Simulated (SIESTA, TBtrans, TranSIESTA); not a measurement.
# Transport through 5 layers of Pd in Nb(110), on the host's in-plane sites, part 4 of 4

Aim: how much does the transmission of 5 layers of Pd in Nb(110), on the host's in-plane sites hang on the level of theory, and what does each level cost? The current runs along the third cell vector; the first and last atoms are layers of the leads.

SIESTA 5.4.2, TranSIESTA 5.4.2 and TBtrans 5.4.2; PBE, numerical atomic orbitals (DZP), PseudoDojo norm-conserving files converted to PSML; other levels are named step by step (the session's first sound run).

So far, conductance (G₀): step 4 (T(E) at 0 V, case PBE, DZP) 0.416; step 6 (T(E) at 0 V, case basis SZP) 0.410; step 8 (T(E) at 0 V, case two zetas on s and p semicore shells) 0.415; step 10 (T(E) at 0 V, case basis TZP) 0.416; step 12 (transmission at zero bias, case functional LDA) 0.421. Also open channels of the lead: step 4 1.89; step 10 1.88.

In doubt: a PseudoDojo file used here is known to give poor structures and forces, which bears on pressures, cells, forces and phonons.

## Step 14: Self-consistent junction, 0 V: shift = 0.005

This step: PBE, numerical atomic orbitals (DZP), PseudoDojo norm-conserving files converted to PSML; open system by non-equilibrium Green functions (TranSIESTA 5.4.2).

Changed here: energy shift 0.005 Ry. The energy shift sets how far the orbitals reach: a smaller one gives longer tails, which matter for tunnelling. The electrode was run again at this level first.

Input file DEV.fdf:

```
SystemLabel DEV
NumberOfAtoms 18
NumberOfSpecies 2
%block ChemicalSpeciesLabel
  1 41 Nb
  2 46 Pd
%endblock ChemicalSpeciesLabel
LatticeConstant 1.0 Ang
%block LatticeVectors
  3.320000 0.000000 0.000000
  1.660000 2.347595 0.000000
  0.000000 0.000000 40.328017
%endblock LatticeVectors
AtomicCoordinatesFormat Ang
%block AtomicCoordinatesAndAtomicSpecies
  0.000000 0.000000 1.173797 1
  1.660000 0.000000 3.521392 1
  0.000000 0.000000 5.868986 1
  1.660000 0.000000 8.216581 1
  0.000000 0.000000 10.564175 1
  1.660000 0.000000 12.911770 1
  0.000000 0.000000 15.066496 2
  1.660000 0.000000 17.028354 2
  0.000000 0.000000 18.990211 2
  1.660000 0.000000 20.952069 2
  0.000000 0.000000 22.913927 2
  1.660000 0.000000 25.068653 1
  0.000000 0.000000 27.416247 1
  1.660000 0.000000 29.763842 1
  0.000000 0.000000 32.111436 1
  1.660000 0.000000 34.459031 1
  0.000000 0.000000 36.806625 1
  1.660000 0.000000 39.154220 1
%endblock AtomicCoordinatesAndAtomicSpecies
XC.Functional GGA
XC.Authors PBE
PAO.BasisSize DZP
PAO.EnergyShift 0.005 Ry
PAO.SplitNorm 0.15
Mesh.Cutoff 300 Ry
ElectronicTemperature 300 K
Spin non-polarized
MaxSCFIterations 200
SCF.MustConverge true
SCF.DM.Tolerance 0.002
SCF.H.Tolerance 0.03 eV
TS.SCF.DM.Tolerance 0.0001
TS.SCF.H.Tolerance 2.205e-04 Ry
SCF.Mixer.Method Pulay
SCF.Mixer.Weight 0.05
SCF.Mixer.History 10
WriteMullikenPop 1
%block kgrid.MonkhorstPack
  8 0 0 0.0
  0 10 0 0.0
  0 0 2 0.0
%endblock kgrid.MonkhorstPack
%block TS.Elecs
  Left
  Right
%endblock TS.Elecs
%block TS.Elec.Left
  HS ELEC.TSHS
  DM-init bulk
  chemical-potential Left
  semi-inf-direction -A3
  electrode-position 1
  bulk true
  Eta 0.0001 eV
  Out-of-core true
  tbt.Out-of-core false
%endblock TS.Elec.Left
%block TS.Elec.Right
  HS ELEC.TSHS
  DM-init bulk
  chemical-potential Right
  semi-inf-direction +A3
  electrode-position end -1
  bulk true
  Eta 0.0001 eV
  Out-of-core true
  tbt.Out-of-core false
%endblock TS.Elec.Right
%block TS.ChemPots
  Left
  Right
%endblock TS.ChemPots
%block TS.ChemPot.Left
  mu V/2
  contour.eq
    begin
      C-Left
      T-Left
    end
%endblock TS.ChemPot.Left
%block TS.Contour.C-Left
  part circle
  from -110.0 eV + V/2 to -10 kT + V/2
  points 40
  method g-legendre
%endblock TS.Contour.C-Left
%block TS.Contour.T-Left
  part tail
  from prev to inf
  points 10
  method g-fermi
%endblock TS.Contour.T-Left
%block TS.ChemPot.Right
  mu -V/2
  contour.eq
    begin
      C-Right
      T-Right
    end
%endblock TS.ChemPot.Right
%block TS.Contour.C-Right
  part circle
  from -110.0 eV - V/2 to -10 kT - V/2
  points 40
  method g-legendre
%endblock TS.Contour.C-Right
%block TS.Contour.T-Right
  part tail
  from prev to inf
  points 10
  method g-fermi
%endblock TS.Contour.T-Right
TS.Elecs.Neglect.Principal true
TS.Contours.Eq.Pole 2.5 eV
%block TS.Contours.nEq
  neq
%endblock TS.Contours.nEq
%block TS.Contour.nEq.neq
  part line
  from -|V|/2 - 5 kT to |V|/2 + 5 kT
  delta 0.02 eV
  method mid-rule
%endblock TS.Contour.nEq.neq
Diag.ParallelOverK true
SaveElectrostaticPotential true
DM.UseSaveDM true
SolutionMethod transiesta
TS.Voltage 0 eV
TS.SCF.dQ.Converge false
TS.Contours.nEq.Eta 0.005 eV
```

The run is started by

```bash
$ OMP_NUM_THREADS=1 mpirun -n 4 siesta DEV.fdf > dzp.v0.scf0.out
```

What it wrote:

```text
[...]
initatomlists: Number of atoms, orbitals, and projectors:     18   342   324
siesta: k-grid: Number of k-points = 93
ts: Voltage                                         =    0.0000 Volts
Attempting to read DM, EDM from TSDE file... Failed...
Attempting to read DM from file... Failed...
InitMesh: MESH = 30 x 30 x 432 = 388800
[...]
iscf     Eharris(eV)        E_KS(eV)     FreeEng(eV)     dDmax    Ef(eV) dHmax(eV)
[...]
ts-scf:   24   -46064.956475   -46064.953673   -46064.953673  0.000109 -6.204776  0.011121
[...]
ts-scf:   26   -46064.952900   -46064.953104   -46064.953104  0.000031 -6.204776  0.003091
ts-q:   154.228    51.228     0.775    51.228     0.767 -0.599E-03
ts-scf:   27   -46064.954990   -46064.954035   -46064.954035  0.000018 -6.204776  0.001458
[...]
SCF Convergence by DM+H criterion
max |DM_out - DM_in|         :     0.0000175682
max |H_out - H_in|      (eV) :     0.0014584199
     Q(TS) - Q(dev)          :    -0.0005988121
SCF cycle converged after 27 iterations
Total charge                  [Q]  :    258.99940
Excess charge                [dQ]  : -5.98812E-04
siesta:         Total =  -40458.496244
siesta:         Fermi =      -6.204776
Job completed
```

The job ended after 4.7 min (4 MPI ranks of AMD EPYC 9R14 (Zen 4), shared host; peak memory 1.4 GiB).

The open region is not held to a fixed charge; it ends 6.0e-4 electron under neutrality, which is small. The largest force on an atom between the electrode layers and over 3 Å from them is 1.4 eV/Å, so this geometry lies well off its minimum at this level.

## Step 15: T(E) at 0 V: shift = 0.005

This step: PBE, numerical atomic orbitals (DZP), PseudoDojo norm-conserving files converted to PSML; open system by non-equilibrium Green functions (TBtrans 5.4.2).

Input file TBT.fdf:

```
TS.Voltage 0 eV
%block TBT.k
  16 0 0 0.0
  0 18 0 0.0
  0 0 1 0.0
%endblock TBT.k
%block TBT.Contour.line
  from -1.02 eV to 1.02 eV
  delta 0.04 eV
  method mid-rule
%endblock TBT.Contour.line
TBT.T.Bulk true
TBT.DOS.Gf true
TBT.T.Eig 0
TBT.Elecs.Eta 0.0001 eV
%include DEV.fdf
```

The run is started by

```bash
$ OMP_NUM_THREADS=1 mpirun -n 4 tbtrans TBT.fdf > dzp.v0.tbt0.out
```

What it wrote:

```text
[set-up: chosen lines alone; mixer, timer, moment and ruler lines and repeats of a warning are left out throughout]
                           *  WELCOME TO TBtrans  *
reinit: Reading from file TBT.fdf
reinit: System Label: DEV
tbt: Number of transport k-points = 146
tbt: Electronic temperature (reference)             =  300.0000 K
tbt: No applied bias
tbt:           >> Electrodes <<
tbt: >> Left
tbt:   Chemical shift                               =    0.000000 eV
tbt:   Electronic temperature                       =  300.000000 K
[...]
tbt:   Electronic temperature                       =  300.000000 K
tbt:   Electrode self-energy imaginary Eta          =  0.1000E-03 eV
ts:              >> TBtrans contour <<
 Left principal cell is perfect!
 Right principal cell is perfect!
Region (10): [A]-device
  [ 5 -- 14 ]
  [ 1 -- 4 ]
  [ 5 -- 8 ]
  [ 15 -- 18 ]
  [ 11 -- 14 ]
Region (3): [TRI] device region
tbt: [memory] sum of electrode and sparse: 11.633 MB
tbt: Estimated file size of DEV.TBT.nc: 9.810 MB
[...]
Currents (ensure entire Fermi function window):
Left -> Right, V [V] / I [A]:  0.00000     V /  0.00000     A
Left -> Right, V [V] / P [W]:  0.00000     V /  0.00000     W
```

Wall time 52 s (4 MPI ranks); peak memory 0.23 GiB.

One spin. Table of transmission by energy, zero at the Fermi level:

energy (eV), transmission and a bar from the least value:
```
   -1.000      0.465 #########################
   -0.920      0.403 ####################
   -0.880      0.383 ###################
   -0.840      0.429 ######################
   -0.800      0.424 ######################
   -0.720      0.352 ################
   -0.640      0.391 ###################
   -0.600      0.385 ###################
   -0.520      0.331 ##############
   -0.440      0.362 #################
   -0.360      0.409 #####################
   -0.320      0.484 ###########################
   -0.240      0.499 ############################
   -0.160      0.520 ##############################
   -0.120      0.520 ##############################
   -0.040      0.463 #########################
    0.000      0.403 ####################
    0.040      0.374 ##################
    0.120      0.359 #################
    0.160      0.342 ###############
    0.240      0.311 #############
    0.320      0.288 ###########
    0.360      0.276 ##########
    0.440      0.266 #########
    0.520      0.236 ######
    0.600      0.196 ###
    0.640      0.164 
    0.720      0.160 
    0.800      0.167 #
    0.880      0.185 ##
    0.920      0.192 ###
    1.000      0.206 ####
```

The conductance is 0.414 G0, within 0.5 % of that of the case PBE, DZP. Per area that is a resistance of 0.00243 Ω µm², or 1.89 fΩ m² once the contact resistance of the lead's 1.886 channels (thermal mean) is taken off.

## Step 16: Results

```json
{
 "conductance, PBE, DZP": "0.416 G₀",
 "conductance, basis SZP": "0.410 G₀",
 "conductance, two zetas on s and p semicore shells": "0.415 G₀",
 "conductance, basis TZP": "0.416 G₀",
 "conductance, functional LDA": "0.421 G₀",
 "conductance, energy shift 0.005 Ry, no harm here": "0.414 G₀"
}
```

**Reading.** The conductance is 0.416 G0 by PBE, DZP and spans 0.410 (basis SZP) to 0.421 G0 (functional LDA) over the 5 levels of the ladder counted here; side tests aren't counted. So the choice hardly matters here. In the case PBE, DZP the junction passes 22 % of what the lead's channels allow. Among rungs that give a conductance the cost spans 9.5 to 71 core-minutes on shared hosts, where costs within about 30 % count as alike and the number of cycles enters too; among the ladder's rungs the cheapest within 10 % of the conductance by PBE, DZP is basis SZP, a match at the Fermi level that need not hold over the whole curve. The geometry stands as built, unrelaxed; at zero bias the first case bears forces up to 1.4 eV/Å on atoms away from the electrode layers. The transverse mesh and the energy step were not refined, so the conductance is not shown to be converged. TranSIESTA warns that the electrodes have fewer than the 20 k-points along the current that it recommends. The film keeps the host's in-plane lattice and layer stacking, a strained phase that need not be stable. bcc stacking is not the stable structure of Pd, so the film is a hypothetical or metastable phase. Of the session's 19 records, 5 are not shown: repeated electrode runs and relaxations, cycles of the same form as earlier ones, some side tests of settings, or summaries that rest on unsound runs.

[Logs are printed without paths, hosts, clocks, repeated set-up lines and the standing remarks that a program may print on its own settings, such as how far it seeks lower states.]

[Hosts, paths, dates, database ids (printed as entryN), source tags and the programs' standing remarks are cut or masked in the printed files.]

[The hand estimate by Mott's formula is printed only where it lies within 25 % of the full integral.]
